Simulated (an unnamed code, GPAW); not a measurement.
# Y2COS MXene monolayer: simulated STM images, part 3 of 4

What would a tunnelling microscope show on Y2COS MXene monolayer?

GPAW 26.7.0 and the unnamed code; unnamed-code plane waves; layer without images along its normal, relaxation of atoms and in-plane cell (the session's first sound run).

So far, upper work function (eV): step 3 (the slab's potential) 5.14.

## Step 4: A second plane-wave code

A second program with its own datasets checks the number independently.

This step: unnamed-code plane waves; slab in vacuum with a dipole correction (unnamed code).

The input, input.yaml:

```yaml
crystal:
  lattice:
    - [3.6364901778, 0.0, 0.0]
    - [-1.8182450889, 3.1492928746, 0.0]
    - [0.0, 0.0, 35.5944406225]
  atoms:
    - { symbol: S, position: [0.3333333333, 0.6666666667, 0.2575684032] }
    - { symbol: "Y", position: [0.6666666667, 0.3333333333, 0.3030216373] }
    - { symbol: C, position: [0.0, 0.0, 0.3416629605] }
    - { symbol: "Y", position: [0.3333333333, 0.6666666667, 0.3919577529] }
    - { symbol: O, position: [0.6666666667, 0.3333333333, 0.4109693459] }
kpoints:
  mp_grid: { grid: [9, 9, 1] }
hamiltonian:
  xc: pbe
scf:
  occupations: { method: fermi_dirac, width: 0.05 }
efield:
  axis: 3
  dipole_correction: true
  ramp_width: 0.05
output:
  forces: true
  band_densities: [{ e_range: [-0.5, 0] }, { e_range: [0, 0.5] }]
  write_potential: true
  write_density: true
  volumetric_format: npy
  elf: true
```

The run is started by

```sh
> dft run input.yaml --threads 4 --pin off --max-ram 8192MiB --backend cpu --events-out ev --progress --plain --runs-dir out
```

Numbers of over 12 decimals in the logs are rounded to 6 here.

What it wrote:

```text
[...]
Crystal: 5 atoms, lattice volume = 407.641 Å³
Basis set: ecut = 420 eV, 7871 PW (Γ), exchange–correlation on 50×50×480 points (8 copies of the dense FFT grid, shifted against one another)
Bands: 24, of which v1, the nominal top of the filled ones, is band 19 counted from 1 (18 counted from 0)
Symmetry: 6 space group operations
[...]
k-points: 12 of 81 (time reversal used)
[...]
SCF iter   1: F=—  HF=-9421.483896 eV  |F-HF|=—  |Δ(HF+E_count)|=         —  Δρ=3.72e-3  dr2=7.42e-1  ethr=1.77e-3  p=0.184 e·Å  D=8.15e-2 V/Å  ΔV_dip=-2.90 eV  dr2_dipole=1.53e-1  V_vac-E_F(+/−)=4.31/7.21 eV  ⟨swp⟩=8.2  Hψ=1635  notcnv=0
efield: sawtooth ramp at fractional position 0.8093 (placed from the atoms, in the widest stretch of the axis that holds none; the zero of the levels goes with the place), width 0.0500; the density the first Hamiltonian is built on has a dipole p = 0.184 e·Å; the dipole correction subtracts the counter field D = 8.15e-2 V/Å, which shifts the + side's vacuum level by -2.90 eV against the − side's; the planar-averaged density in the ramp window peaks in size at 1.7e-7 e/Å³
[...]
SCF iter   2: F=—  HF=-9421.447028 eV  |F-HF|=—  |Δ(HF+E_count)|=   3.69e-2  Δρ=1.83e-3  dr2=1.25e-1  ethr=1.77e-3  p=0.129 e·Å  D=5.74e-2 V/Å  ΔV_dip=-2.04 eV  dr2_dipole=2.21e-2  V_vac-E_F(+/−)=4.89/6.93 eV  ⟨swp⟩=2.0  Hψ=399  notcnv=0
[...]
SCF iter  10: F=-9421.435622 eV  HF=-9421.435622 eV  |F-HF|=5.40e-8  |Δ(HF+E_count)|=   1.09e-7  Δρ=1.80e-6  dr2=1.76e-8  ethr=2.63e-10  p=0.105 e·Å  D=4.66e-2 V/Å  ΔV_dip=-1.66 eV  dr2_dipole=6.39e-10  V_vac-E_F(+/−)=5.13/6.79 eV  ⟨swp⟩=13.8  Hψ=2368  notcnv=0
SCF 1 converged in 10 iterations: F = -9421.435622 eV  dr2 = 1.76e-8
[...]
WARN: The output density's exchange-correlation potential varies sharply where the density is thin. Do not read a vacuum level from v_tot or v_xc, or from such a field of the output density. On a cell that repeats whose density bears no net charge and no dipole along the vacuum's axis use v_es (v_loc + v_h of the components); under efield.dipole_correction with no amplitude use v_es + v_field, which holds any externa [...]
SCF converged after 10 iterations
Free energy (F): -9421.435622 eV
[...]
Internal energy: -9421.397234 eV  (E = F + TS)
E sigma→0 (E₀):  -9421.416428 eV
Entropy (-TS):   -0.038389 eV (-7.678 meV/atom)
Fermi energy:    -2.841295 eV
Dipole field:    D = 0.046597 V/Å  (p = 0.104972 e·Å, saw-weighted, corrected)
Work function:   Φ+ = 5.1273 eV   Φ− = 6.7859 eV
Levels:          The Fermi level and band energies are counted from a zero that moves with the ramp; work functions are not
[...]
--- Forces (eV/Å), atoms counted from 1 ---
  atom   1  S      0.00000000     0.00000000     0.00066758
  atom   2  Y     -0.00000000    -0.00000000     0.00008922
  atom   3  C      0.00000000    -0.00000000     0.00065175
  atom   4  Y      0.00000000    -0.00000000    -0.00276431
  atom   5  O     -0.00000000     0.00000000     0.00132622
  max |Σ_I F_I| component: 2.96e-5 eV/Å
--- Band table (eV; the first three rows and the last of 12) ---
  k-point 0: bands = [... 15 lower, -3.6475, -3.6475, -2.8637, -1.9265, -1.9265, 0.9933, 1.2060, 1.3085, ... 1 higher]
  k-point 1: bands = [... 15 lower, -3.9747, -3.6204, -2.6647, -2.4514, -2.1259, 0.9162, 1.2415, 1.4248, ... 1 higher]
  k-point 2: bands = [... 15 lower, -4.2990, -3.6056, -3.5021, -2.5366, -2.4563, 0.4450, 1.6070, 1.7465, ... 1 higher]
  k-point 11: bands = [... 15 lower, -4.5658, -4.2526, -3.9467, -3.5128, -3.1438, 1.0208, 1.9713, 2.1260, ... 1 higher]
--- Band densities, each state counted as filled ---
  window                                       electrons  max residual (eV)  cut levels
  e_range: [-0.5, 0]                            2.296296             4.8e-9           0
  e_range: [0, 0.5]                             1.481481             6.6e-6           0
```

Run time: 3.6 s. Hardware: 4 threads of Intel Xeon Platinum 8375C at 2.90GHz (Ice Lake), shared host; peak memory 0.94 GiB; 13 s of CPU time.

Numbers from this step:

| Item | Value |
| --- | --- |
| upper work function | 5.127 eV |
| lower work function | 6.786 eV |
| dipole along the normal | 0.1050 e·Å |
| dipole field | 0.04660 V/Å |
| vacuum level above | 2.286 eV |
| vacuum level below | 3.945 eV |
| corrugation e range -0.5 0 3 | 0.5038 Å |
| decay e range -0.5 0 | 1.294 Å⁻¹ |
| apparent barrier e range -0.5 0 | 6.384 eV, hbar² kappa² / 2m (holds the in-plane momentum too) |
| corrugation e range 0 0.5 3 | 0.1478 Å |
| decay e range 0 0.5 | 1.134 Å⁻¹ |
| apparent barrier e range 0 0.5 | 4.902 eV, hbar² kappa² / 2m (holds the in-plane momentum too) |

The electrostatic potential energy of an electron (with the applied field's), less the Fermi level, planar mean by z:

```tsv
z (Å)	electrostatic potential energy of an electron (with the applied field's), less the Fermi level, planar mean (eV)
0	6.79
2	6.79
4	6.79
6	6.78
8	5.82
10	-3.93
12	-4.37
14	-12.2
16	4.83
18	5.13
20	5.13
22	5.13
24	5.13
26	5.13
28	5.13
30	6.24
32	6.79
34	6.79
```

Valence density, planar mean against z:

```tsv
z (Å)	valence density, planar mean (e/Å³)
6	8.8e-5
7	0.00223
8	0.0550
9	0.333
10	0.361
11	0.658
12	0.350
13	0.209
14	0.813
15	0.433
16	0.0152
17	7.5e-4
18	4.0e-5
```

E_range_-0.5_0. The planar mean of the window's density by height over the top atom:

```tsv
height over the top atom (Å)	planar mean of the window's density (e/Å³)
1.50	5.3e-4
1.70	3.1e-4
1.90	1.8e-4
2.10	1.1e-4
2.30	6.3e-5
2.50	3.7e-5
2.70	2.2e-5
2.90	1.3e-5
3.10	7.8e-6
3.30	4.6e-6
3.50	2.7e-6
3.70	1.6e-6
3.90	9.7e-7
4.10	5.8e-7
4.30	3.4e-7
4.50	2.1e-7
4.70	1.2e-7
4.90	7.4e-8
5.10	4.4e-8
5.30	2.7e-8
5.50	1.6e-8
5.70	9.8e-9
5.90	5.9e-9
6.10	3.6e-9
6.30	2.2e-9
6.50	1.3e-9
6.70	8.1e-10
6.90	4.9e-10
7.10	3.0e-10
7.30	1.8e-10
7.50	1.1e-10
7.70	6.9e-11
7.90	4.2e-11
```

Density over a1 and a2. Constant height 3 Å over the top atom, window e_range_-0.5_0.

Values in units of 1e-5 e/Å³, 12 rows by 16 columns, each cell a mean:
```
0.6 0.6 0.7 0.7 0.8 0.9 1.0 1.0 1.0 0.9 0.9 0.8 0.7 0.6 0.6 0.6
0.7 0.7 0.7 0.7 0.8 0.8 0.8 0.8 0.8 0.8 0.8 0.7 0.7 0.7 0.7 0.6
0.8 0.8 0.8 0.8 0.8 0.8 0.8 0.8 0.8 0.8 0.8 0.8 0.8 0.8 0.8 0.8
0.9 0.9 0.8 0.8 0.7 0.7 0.7 0.8 0.8 0.8 0.9 1.0 1.0 1.0 1.0 1.0
1.1 1.0 0.8 0.8 0.7 0.7 0.8 0.8 0.9 1.0 1.1 1.2 1.3 1.3 1.3 1.2
1.1 1.0 0.8 0.8 0.7 0.8 0.9 1.0 1.1 1.3 1.4 1.5 1.6 1.5 1.4 1.3
1.1 0.9 0.8 0.8 0.8 0.9 1.0 1.2 1.4 1.6 1.7 1.8 1.8 1.7 1.5 1.3
1.0 0.8 0.8 0.7 0.8 0.9 1.1 1.4 1.6 1.8 1.9 1.9 1.8 1.6 1.4 1.2
0.8 0.7 0.7 0.7 0.8 1.0 1.2 1.5 1.7 1.8 1.9 1.8 1.7 1.5 1.2 1.0
0.7 0.6 0.7 0.7 0.9 1.1 1.3 1.5 1.6 1.7 1.7 1.6 1.4 1.2 1.0 0.8
0.6 0.6 0.6 0.7 0.9 1.1 1.2 1.4 1.5 1.5 1.4 1.3 1.1 0.9 0.8 0.7
0.6 0.6 0.6 0.7 0.9 1.0 1.1 1.2 1.2 1.2 1.1 1.0 0.9 0.7 0.6 0.6
```
Columns: a1 from 0 to 0.96; rows upwards: a2 from 0 to 0.96.

Tip height over the top atom over a1 and a2. Constant current at the density 1.012e-05 e/Å^3, window e_range_-0.5_0.

Ten even steps from '_' (2.71 Å) to '@' (3.21 Å):
```
______..::----==++++++++**++++++++==----::..______
____....::----======++++++++======----::....______
......::::------==============------::::..........
::::::::::----------====----------::::::::::::::::
--------------------------------------------------
----------------------------------------==========
======----------::::::----------========++++++++==
++++====------::::::::------====++++++++******++++
++++====------::::::------====++++****************
**++++====----::::----====++++****##############**
**++++====----------====++++**######%%%%%%%%######
****++==------------==++****####%%%%%%%%%%%%%%####
**++++==----------==++++**##%%%%%%@@@@@@@@%%%%%%##
**++====--------====++**##%%%%@@@@@@@@@@@@@@%%%%##
**++==----------==++**####%%@@@@@@@@@@@@@@@@%%####
++++==--------==++++**##%%%%@@@@@@@@@@@@@@%%%%##**
++==----::----==++**####%%@@@@@@@@@@@@@@@@%%####**
==----::::----==++**##%%%%@@@@@@@@@@@@@@%%%%##**++
----::::::----==++**##%%%%@@@@@@@@@@@@%%%%##**++==
--::....::--==++****##%%%%@@@@@@@@@@%%%%##****++==
::......::--==++****##%%%%%%@@@@%%%%%%##****++==--
..____..::--==++****####%%%%%%%%%%####****++==--::
______..::--==++++**######%%%%######**++++==--::..
______..::--====++****##########****++====--::..__
______..::----==++++************++++==----::..____
```
Columns: a1 from 0 to 0.96; rows upwards: a2 from 0 to 0.96.

E_range_0_0.5. Table of planar mean of the window's density by height over the top atom:

```tsv
height over the top atom (Å)	planar mean of the window's density (e/Å³)
1.50	1.9e-4
1.70	1.2e-4
1.90	7.9e-5
2.10	5.2e-5
2.30	3.4e-5
2.50	2.2e-5
2.70	1.5e-5
2.90	9.4e-6
3.10	6.1e-6
3.30	3.9e-6
3.50	2.5e-6
3.70	1.6e-6
3.90	1.0e-6
4.10	6.4e-7
4.30	4.1e-7
4.50	2.6e-7
4.70	1.6e-7
4.90	1.0e-7
5.10	6.5e-8
5.30	4.1e-8
5.50	2.6e-8
5.70	1.6e-8
5.90	1.0e-8
6.10	6.4e-9
6.30	4.0e-9
6.50	2.5e-9
6.70	1.6e-9
6.90	9.9e-10
7.10	6.2e-10
7.30	3.9e-10
7.50	2.5e-10
7.70	1.5e-10
7.90	9.7e-11
```

Density over a1 and a2. Constant height 3 Å over the top atom, window e_range_0_0.5.

Ten even steps from '0' (6.46 × 1e-6 e/Å³) to '9' (8.90 × 1e-6 e/Å³):
```
0001123344555554433211000
0001123344455444332110000
0111223344444443322111000
1112233334444333322111111
2222333333433333322222112
2333333333333333333222222
3333333333333333333333333
4444333333333344444444444
5444433333334444555555555
5544443333444455566666665
5554433333445556677777766
6554433334455667778887776
6544333334456677888888776
5544333344556788999998876
5443333344567789999998776
5433333345567899999998765
4332223345677899999987765
3322223345678899999887654
2211122345678899998876543
2111122345678899988765432
1101122345677888877654322
0000112345677787776543211
0000112345667777665432110
0000122345566666554322100
0000122345556655543221000
```
Columns: a1 from 0 to 0.96; rows upwards: a2 from 0 to 0.96.

Tip height over the top atom over a1 and a2. Constant current at the density 7.584e-06 e/Å^3, window e_range_0_0.5.

Ten even steps from '_' (2.92 Å) to '@' (3.07 Å):
```
______..::::--==++++++******++++++==--::::..______
____....::----====++++++++++++====----::....______
......::::----====++++++++++====----::::......____
..::::::----========++++========----::::::........
::::------======================------::::::::::::
--------========================------------------
==================================================
++++============================++++++++++++++++++
++++++++==================++++++++++************++
**++++++++============++++++++******##########****
****++++++==========++++++****####################
****++++============++++****####%%%%%%%%%%%%%%####
****++++==========++++****####%%%%@@@@@@@@%%%%####
**++++============++++**####%%%%@@@@@@@@@@%%%%####
**++==============++**####%%%%@@@@@@@@@@@@%%%%####
++++==--------==++++**##%%%%@@@@@@@@@@@@@@%%%%##**
++==----------==++++**##%%@@@@@@@@@@@@@@@@%%##**++
==----::::----==++**####%%@@@@@@@@@@@@@@%%####**++
--::::::::::--==++**####%%@@@@@@@@@@@@%%####**++==
::::....::::--==++**####%%@@@@@@@@@@%%####**++==--
..........::--==++**####%%%%%%%%%%%%####**++==--::
..____....::--==++**####%%%%%%%%%%####**++==--::..
________..::--==++****############****++==--::..__
________..::--==++++**##########**++++==--::..____
______....::--==++++************++++==--::....____
```
Columns: a1 from 0 to 0.96; rows upwards: a2 from 0 to 0.96.

(Part 3 of 4 ends here.)

[Logs are printed without paths, hosts, clocks, repeated set-up lines and the standing remarks that a program may print on its own settings, such as how far it seeks lower states.]

[Hosts, paths, dates, database ids (printed as entryN), source tags and the programs' standing remarks are cut or masked in the printed files.]
